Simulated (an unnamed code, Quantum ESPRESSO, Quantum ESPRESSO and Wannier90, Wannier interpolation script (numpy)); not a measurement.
# free-standing triangular Pt monolayer, spacing 3.069 A: intrinsic Hall effects

How large a transverse current does the Berry curvature of free-standing triangular Pt monolayer, spacing 3.069 A drive, and how does it follow the filling?

Calculated with Quantum ESPRESSO and Wannier90; PBE, plane waves, spinors with spin–orbit coupling; Wannier interpolation.

## Step 1: Set-up

The cell holds 1 atom: 1 Pt. Cell: a = 3.069 Å, b = 3.069 Å, c = 14.000 Å, α = 90.0°, β = 90.0°, γ = 120.0°. model lattice. Vacuum lies along c.

 

## Step 2: SCF on spinors

Without spin–orbit coupling the anomalous Hall conductivity of a collinear magnet vanishes, so the run uses two-component states. It also sets the energy scale for the windows of the Wannier step. With the coupling on, the direction of the moments lowers the symmetry and decides which components may be finite.

Starting order: parallel moments, majority spin along (0.00, 0.00, 1.00).

Input file scf.in:

```
&control
  calculation = 'scf', prefix = 'w', outdir = './tmp', pseudo_dir = './pseudo'
/
&system
  ibrav = 0, nat = 1, ntyp = 1
  ecutwfc = 71
  occupations = 'smearing', smearing = 'fd', degauss = 0.003675
  nbnd = 29
  noncolin = .true., lspinorb = .true.
  starting_magnetization(1) = 0.050, angle1(1) = 0.0000, angle2(1) = 0.0000
/
&electrons
  conv_thr = 1e-09, mixing_beta = 0.1, mixing_mode = 'TF', electron_maxstep = 100
/
CELL_PARAMETERS angstrom
 3.06900000 0.00000000 0.00000000
 -1.53450000 2.65783200 0.00000000
 0.00000000 0.00000000 14.00000000
ATOMIC_SPECIES
 Pt 1.0 Pt.upf
ATOMIC_POSITIONS crystal
 Pt 0.00000000 0.00000000 0.50000000
K_POINTS automatic
 8 8 1 0 0 0
```

Command:

```console
$ OMP_NUM_THREADS=1 mpirun -n 2 pw.x -nk 2 -in scf.in > scf.out
```

Output:

```text
[excerpt: banner, timings and solver notes left out]
Program PWSCF v.7.5 starts
     bravais-lattice index     =            0
     lattice parameter (alat)  =       5.7996  a.u.
     unit-cell volume          =     770.6356 (a.u.)^3
     number of atoms/cell      =            1
     number of atomic types    =            1
     number of electrons       =        18.00
     number of Kohn-Sham states=           29
     kinetic-energy cutoff     =      71.0000  Ry
     charge density cutoff     =     284.0000  Ry
     scf convergence threshold =      1.0E-09
     mixing beta               =       0.1000
     number of iterations used =            8  TF        mixing
     Exchange-correlation= PBE
                           (   1   4   3   4   0   0   0)
     Noncollinear calculation with spin-orbit
     celldm(1)=   5.799569  celldm(2)=   0.000000  celldm(3)=   0.000000
     celldm(4)=   0.000000  celldm(5)=   0.000000  celldm(6)=   0.000000
     crystal axes: (cart. coord. in units of alat)
               a(1) = (   1.000000   0.000000   0.000000 )
               a(2) = (  -0.500000   0.866025   0.000000 )
               a(3) = (   0.000000   0.000000   4.561746 )
     reciprocal axes: (cart. coord. in units 2 pi/alat)
               b(1) = (  1.000000  0.577350 -0.000000 )
[... cut ...]
     estimated scf accuracy    <       0.00000408 Ry
     total magnetization       =    -0.00    -0.00     0.15 Bohr mag/cell
     absolute magnetization    =     0.19 Bohr mag/cell
     iteration #100     ecut=    71.00 Ry     beta= 0.10
     total energy              =    -261.47683553 Ry
     estimated scf accuracy    <       0.00000551 Ry
     total magnetization       =     0.00     0.00     0.15 Bohr mag/cell
     absolute magnetization    =     0.19 Bohr mag/cell
     End of self-consistent calculation
     convergence NOT achieved after 100 iterations: stopping
     XML data file, charge density
     Called by init_run:
     Called by electrons:
     Called by c_bands:
     Called by *egterg:
     Called by h_psi:
                                        0.00s GPU  (    1626 calls)
     General routines
     Parallel routines
=------------------------------------------------------------------------------=
   JOB DONE.
=------------------------------------------------------------------------------=
=------------------------------------------------------------------------------=
   JOB DONE.
=------------------------------------------------------------------------------=
```

Elapsed: 6.1 min, on 2 MPI ranks of Arm Neoverse V1, shared host.

The run stopped without converging, so none of its numbers is a property of the system.

## Step 3: Summary of results

```json
{
 "Hall conductivities": "none obtained"
}
```

What this shows: The self-consistent run didn't converge, so no Wannier model was built.

[Logs and program files are shortened in this print: banners, set-up blocks, solver, clock and traceback lines can be left out without a mark of their own.]

[Logs are printed without paths, hosts, clocks, repeated set-up lines and the standing remarks that a program may print on its own settings, such as how far it seeks lower states.]

[Hosts, paths, dates, database ids (printed as entryN), source tags and the programs' standing remarks are cut or masked in the printed files.]

[Where a cell is said to come from a database of computed structures, the database is the Materials Project.]

[Lattice constants of own cells that a recipe calls measured were typed without a cited source.]
